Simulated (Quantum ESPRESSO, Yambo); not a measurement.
# Quasiparticle gap of WSe2 in Yambo, part 2 of 2

Wanted: ground state, empty states, screening and self-energy for WSe2.

Quantum ESPRESSO 7.5 and Yambo 5.3.0; PBE and many-body steps on it, plane waves. Known limits of the many-body steps: not at the basis limit; no spin-orbit coupling.

So far. Step 2 (Ground state): The gap is direct, at (0.333, 0.333, 0.000). Step 3 (Empty states on the mesh, 6×6×1 mesh, 102 bands): On this mesh the gap is 1.543 eV.

## 5. Screening and self-energy, 6×6×1 mesh, 102 bands, screening to 108.8 eV

G0W0 replaces the xc potential by the self-energy, built once from these orbitals. Only a window of levels is corrected, while the sums run over the empty bands that the input names.

This step: G0W0 on PBE, plane waves, norm-conserving pseudopotentials.

Input file gw1.in:

```
HF_and_locXC
gw0
dyson
ppa
em1d
rim_cut
rim_w
RandQpts= 3000000
RandGvec= 100 RL
CUTGeo= "slab z"
RandGvecW= 9 RL
EXXRLvcs= 104 Ry
VXCRLvcs= 416 Ry
Chimod= "HARTREE"
% BndsRnXp
 1 | 102 |
%
NGsBlkXp= 8 Ry
% LongDrXp
 1 | 1 | 0 |
%
% GbndRnge
 1 | 102 |
%
DysSolver= "n"
ExtendOut
PPAPntXp= 27.21138 eV
% QPkrange
 7 | 7 | 30 | 33 |
 1 | 1 | 30 | 33 |
%
```

Run with:

```bash
> OMP_NUM_THREADS=2 mpirun -n 4 yambo -F gw1.in -J gw1 -C gw1 > gw1.log
```

The log of the run:

```text
 Yambo, version 5.3.0

 [02] CORE Variables Setup
 =========================

  [... cell, symmetries and grids as in the set-up ...]

  [02.05] Energies & Occupations
  ==============================

  [X] === General ===
  [X] Electronic Temperature                        :  0.000000  0.000000 [eV K]
  [X] Bosonic    Temperature                        :  0.000000  0.000000 [eV K]
  [X] Finite Temperature mode                       : no
  [X] El. density                                   :  0.40539E+24 [cm-3]
  [X] Fermi Level                                   :  2.367109 [eV]

  [X] === Gaps and Widths ===
  [X] Conduction Band Min                           :  1.543319 [eV]
  [X] Valence Band Max                              :  0.000000 [eV]
  [X] Filled Bands                                  :  31
  [X] Empty Bands                                   :   32  102
  [X] Direct Gap                                    :  1.543319 [eV]
  [X] Direct Gap localized at k                     :   7
  [X] Indirect Gap                                  :  1.543319 [eV]
  [X] Indirect Gap between kpts                     :   7   7
  [X] Last valence band width                       :  1.198492 [eV]
  [X] 1st conduction band width                     :  1.345355 [eV]

 [03] Transferred momenta grid and indexing
 ==========================================

 IBZ Q-points                                      :   7
 BZ  Q-points                                      :   36

 K/Q-points units:
 rlu = crystal or reduced units; cc = cartesian coordinates; iku = interal k-units

 Q [1]          [rlu]:  0.000000  0.000000  0.000000
 Q [2]          [rlu]: -0.22416E-16  0.16667       0.0000
 Q [3]          [rlu]: -0.44832E-16  0.33333       0.0000
 Q [4]          [rlu]:  0.67248E-16 -0.50000       0.0000
 Q [5]          [rlu]:  0.166667  0.166667  0.000000
 Q [6]          [rlu]:  0.166667  0.333333  0.000000
 Q [7]          [rlu]:  0.333333  0.333333  0.000000

 [04] Coloumb potential Random Integration (RIM)
 ===============================================

 Performing RIM of v_slab

  [04.01] RIM initialization
  ==========================

  * Diagonal components only detected *

  8 x (sBL volume)        :  0.053409 [a.u.]
  sBZ random points       :  3000000
  Points outside the sBZ  :  24001124
  RL volume               :  0.240340 [a.u.]
  Integrated volume       :  0.240329 [a.u.]

  [04.02] RIM integrals
  =====================

  Gamma point sphere radius             :  0.045224 [a.u.]
  Points outside the sphere             :  2398760
  [Int_sBZ(q=0) 1/q^2]*(Vol_sBZ)^(-1/3) =:  7.600487
                                 should be <:  7.795600

  Summary of Coulomb integrals for non-metallic bands |Q|[au] RIM/Bare

  Q [1] 0.100000E-4 0.974971 * Q [2] 0.192604 1.056105
  Q [5] 0.333600 1.038510 * Q [3] 0.385209 1.031518
  Q [6] 0.509583 1.019478 * Q [4] 0.577813 1.015544
  Q [7] 0.667201 1.011493
  Non-periodic chartesian directions : none
  Optical renormalization            :  30.23562 [au]
  Polarizability dimension           : length

 [05] Coloumb potential CutOffslab
 =================================

 Cut directionsZ
 Slab Cutoff:Z
 Symmetry test passed : yes

 [06] Dipoles
 ============

  [06.01] Setup: observables and procedures
  =========================================

  [WARNING] [x,Vnl] slows the Dipoles computation. To neglect it rename the ns.kb_pp file

 [07] Dynamic Dielectric Matrix (PPA)
 ====================================

 [WR./gw1//ndb.pp]---------------------------------------------------------------
  Brillouin Zone Q/K grids (IBZ/BZ)                :    7   36    7   36
  RL vectors                                       :  21967 [WF]
  Coulomb cutoff potential                         : slab z
  Electronic Temperature                           :  0.000000 [K]
  Bosonic    Temperature                           :  0.000000 [K]
  PPA    diel. fun.  energies                      : Perdew, Burke & Ernzerhof(X)+Perdew, Burke & Ernzerhof(C)
  wavefunctions                                    : Perdew, Burke & Ernzerhof(X)+Perdew, Burke & Ernzerhof(C)
  Global Gauge                                     : length
  X matrix size                                    :   393
  X band range                                     :    1  102
  X e/h energy range                               : -1.000000 -1.000000 [eV]
  X Time ordering                                  : R
  X Hxc Kernel                                     : HARTREE
  X Drude frequency                                :  0.000000  0.000000
  X poles                                          :  100.0000 [o/o]
  RL vectors in the sum                            :  21967
  [r,Vnl] included                                 : yes
  Field direction                                  :  0.707107E-5  0.707107E-5   0.00000
  BZ energy Double Grid                            : no
  BZ energy DbGd points                            : 0
  BZ Q point size factor                           : -1.000000
  X Optical Averaged directions                    : none

 [08] Local Exchange-Correlation + Non-Local Fock
 ================================================

 [VXC] Plane waves :  148031
 [EXS] Plane waves :  18453

 QP @ state[ 1 ] K range:  1  1
 QP @ state[ 1 ] b range:   30   33
 QP @ state[ 2 ] K range:   7   7
 QP @ state[ 2 ] b range:   30   33

 [xc] Functional : Perdew, Burke & Ernzerhof(X)+Perdew, Burke & Ernzerhof(C)
 [xc] LIBXC used to calculate xc functional
  PP Number of Atomic Species                      :  2
  NLCC RL compoments                               :  148031
  PP Number of Atomic Species                      :  2
  NLCC RL compoments                               :  148031

 [xc] E_xc :  -58.16409 [Ha]
      E_xc :  -116.3282 [Ry]

  Local XC kind (lXC) : Perdew, Burke & Ernzerhof(X)+Perdew, Burke & Ernzerhof(C)
  Non-Local XC kind (nlXC) : Hartree-Fock

  Corrections @ K [1] :  [eV]
 <30|nlXC|30> = -17.43274 -0.39679E-17 <30|lXC|30> = -16.12874  0.37763E-15
 <31|nlXC|31> = -15.36315  0.41645E-17 <31|lXC|31> = -14.62419  0.18882E-15
 <32|nlXC|32> = -11.48686  0.39128E-17 <32|lXC|32> = -15.92090  0.000000
 <33|nlXC|33> = -11.48685 -0.48397E-18 <33|lXC|33> = -15.92089  0.18882E-15

  Corrections @ K [7] :  [eV]
 <30|nlXC|30> = -17.74623  0.10673E-16 <30|lXC|30> = -15.02384  0.000000
 <31|nlXC|31> = -15.53973 -0.55972E-17 <31|lXC|31> = -15.25859  0.000000
 <32|nlXC|32> = -11.93255 -0.25629E-17 <32|lXC|32> = -16.20462 -0.47204E-16
 <33|nlXC|33> = -9.794552 -0.58785E-18 <33|lXC|33> = -14.53682  0.000000

  [08.01] Hartree-Fock occupations report
  =======================================

  [Hartree-Fock] === General ===
  [Hartree-Fock] Electronic Temperature             :  0.000000  0.000000 [eV K]
  [Hartree-Fock] Bosonic    Temperature             :  0.000000  0.000000 [eV K]
  [Hartree-Fock] Finite Temperature mode            : no
  [Hartree-Fock] El. density                        :  0.40539E+24 [cm-3]
  [Hartree-Fock] Fermi Level                        :  2.367109 [eV]

  [Hartree-Fock] === Gaps and Widths ===
  [Hartree-Fock] Conduction Band Min                :  1.680347 [eV]
  [Hartree-Fock] Valence Band Max                   : -0.281131 [eV]
  [Hartree-Fock] Filled Bands                       :  31
  [Hartree-Fock] Empty Bands                        :   32  102
  [Hartree-Fock] Direct Gap                         :  2.471612 [eV]
  [Hartree-Fock] Direct Gap localized at k          :   5
  [Hartree-Fock] Indirect Gap                       :  1.961478 [eV]
  [Hartree-Fock] Indirect Gap between kpts          :   7   5
  [Hartree-Fock] Last valence band width            :  0.917361 [eV]
  [Hartree-Fock] 1st conduction band width          :  5.642366 [eV]

 [09] Dyson equation: Newton solver
 ==================================

  [09.01] RIM-W interpolation
  ===========================

  [WARNING] RIM-W works only for 2D semiconductors with slab cutoff
  Found compatible q grid: 2D
  q_min[ 1 ]:  0.16667      0.22969E-11   0.0000     [rlu]
   0.166667  0.083333  0.000000 [iku]
  q_min[ 2 ]:  0.22416E-16  0.16667       0.0000     [rlu]
   0.11586E-10  0.16667       0.0000     [iku]
  G-vectors :   9
  G-vectors loaded:   63
  Number of interpolated frequencies:  2

  Evaluating coefficients q = 0
  Evaluating coefficients q = 0

  [09.02] RIM-W integrals
  =======================

  8 x (sBL volume)        :  0.053409 [a.u.]
  sBZ random points       :  3000000
  Points outside the sBZ  :  24001124
  RL volume               :  0.240340 [a.u.]
  Integrated volume       :  0.240329 [a.u.]

  [09.03] RIM integrals
  =====================

  Comparison between head Wc = W - v averages: < Wc > [au] RIM-W/RIM

   < -Wc [Q = 1] > 0.420374E-1 0.641701E-4 * < -Wc [Q = 2] > 0.005511 0.005310
   < -Wc [Q = 3] > 0.973689E-3 0.954924E-3 * < -Wc [Q = 4] > 0.329367E-3 0.325902E-3
   < -Wc [Q = 5] > 0.001416 0.001382 * < -Wc [Q = 6] > 0.465058E-3 0.459804E-3
   < -Wc [Q = 7] > 0.221867E-3 0.220375E-3

  Comparison between head Wc = W - v averages: < Wc > [au] RIM-W/RIM

   < -Wc [G = 1,G`=0] > 0.420374E-1 0.641701E-4 * < -Wc [G = 2,G`=0] >-0.002661 0.000000
   < -Wc [G = 3,G`=0] >-0.002661 0.000000 * < -Wc [G = 4,G`=0] >-0.410648E-5  0.00000
   < -Wc [G = 5,G`=0] >-0.410648E-5  0.00000 * < -Wc [G = 6,G`=0] > 0.175047E-3  0.00000
   < -Wc [G = 7,G`=0] > 0.175047E-3  0.00000 * < -Wc [G = 8,G`=0] >-0.262992E-4  0.00000
   < -Wc [G = 9,G`=0] >-0.262992E-4  0.00000

 [10] G0W0 (W PPA)
 =================

 [  GW  ] Bands range     :    1  102
 [GW/PPA] G damping       :  0.100000 [eV]

 QP @ state[ 1 ] K range:  1  1
 QP @ state[ 1 ] b range:   30   33
 QP @ state[ 2 ] K range:   7   7
 QP @ state[ 2 ] b range:   30   33

  Sc/G bands                                       :    1  102
  Sc/G damping                                     :  0.100000 ev
  Sc bands terminator                              : no
  Sx RL components                                 :  18453

  QP @ state[ 1 ] K range                          :  1  1
  QP @ state[ 1 ] b range                          :   30   33
  QP @ state[ 2 ] K range                          :   7   7
  QP @ state[ 2 ] b range                          :   30   33
  GF energies kind                                 : Perdew, Burke & Ernzerhof(X)+Perdew, Burke & Ernzerhof(C)
  GF WF`s kind                                     : Perdew, Burke & Ernzerhof(X)+Perdew, Burke & Ernzerhof(C)
  Xs energies kind                                 : Perdew, Burke & Ernzerhof(X)+Perdew, Burke & Ernzerhof(C)
  Xs WF`s kind                                     : Perdew, Burke & Ernzerhof(X)+Perdew, Burke & Ernzerhof(C)

 [14] Game Over & Game summary
```

Numbers from this step:

| Item | Value |
| --- | --- |
| G0W0 gap on the points computed | 2.446 eV |
| starting gap on the mesh | 1.543 eV |
| k of the valence top | 0.3333, 0.3333, 0 |
| k of the conduction bottom | 0.3333, 0.3333, 0 |
| least direct G0W0 gap on the computed points | 2.446 eV |
| Z at the valence top | 0.7485 |
| Z at the conduction bottom | 0.7438 |

The gap on the mesh goes from 1.54 eV to 2.45 eV, a correction of +0.90 eV.

Limits: finite bands, cutoff and mesh; no spin-orbit coupling. v1 is the top filled band, c1 the lowest empty one. The levels before and after the correction (eV, zero at the valence-band top of each column):

```tsv
	conduction bottom	valence top
Kohn-Sham	1.54	0.00
G0W0	2.45	0.00
```

```tsv
	level	energy (eV)
Kohn-Sham	(0.333 0.333 0) v2	-2.333
Kohn-Sham	(0.333 0.333 0) v1	0.000
Kohn-Sham	(0.333 0.333 0) c1	1.543
Kohn-Sham	(0.333 0.333 0) c2	2.821
G0W0	(0.333 0.333 0) v2	-2.787
G0W0	(0.333 0.333 0) v1	0.000
G0W0	(0.333 0.333 0) c1	2.446
G0W0	(0.333 0.333 0) c2	3.646
```

## 6. Where the time went

Times are wall times on the hardware named with each run, good to a factor of about two.

```tsv
step	time	memory (GiB)
ground state	58 s	1.6
empty states on the mesh	24 s	1.2
```

## 7. What came out

| Property | Result |
| --- | --- |
| PBE gap | 1.54 eV, direct |
| G0W0 gap on the mesh | 2.45 eV |
| GW settings | 6×6×1 mesh, 102 bands, screening to 108.8 eV, Godby-Needs plasmon pole |
| known limits | not at the basis limit; no spin-orbit coupling |

What this shows: G0W0 moves the gap on the mesh from 1.54 eV to 2.45 eV (+0.90 eV), with Z of 0.75 and 0.74 at the edges. Only 2 of the mesh's irreducible points were corrected, so a valley elsewhere could overtake. The dearest step here is «screening and self-energy». Bands and cutoff are finite, so the gap is not at the basis limit. The miss can reach some tenths of an eV and take either sign; the mesh is an error of its own. In the G0W0 run levels were corrected at 2 k points alone, so a gap called «on the mesh» is the least over those, and an edge elsewhere would be missed. The many-body steps are scalar-relativistic: spin-orbit coupling is not in them.

[Paths, hosts, dates, memory and timing lines, banners, echoed tables and standing remarks are left out of the program output.]

[Logs are printed without paths, hosts, clocks, repeated set-up lines and the standing remarks that a program may print on its own settings, such as how far it seeks lower states.]

[Runs of the session that timed out or met a known fault of the program may be left out.]

[Hosts, paths, dates, database ids (printed as entryN), source tags and the programs' standing remarks are cut or masked in the printed files.]
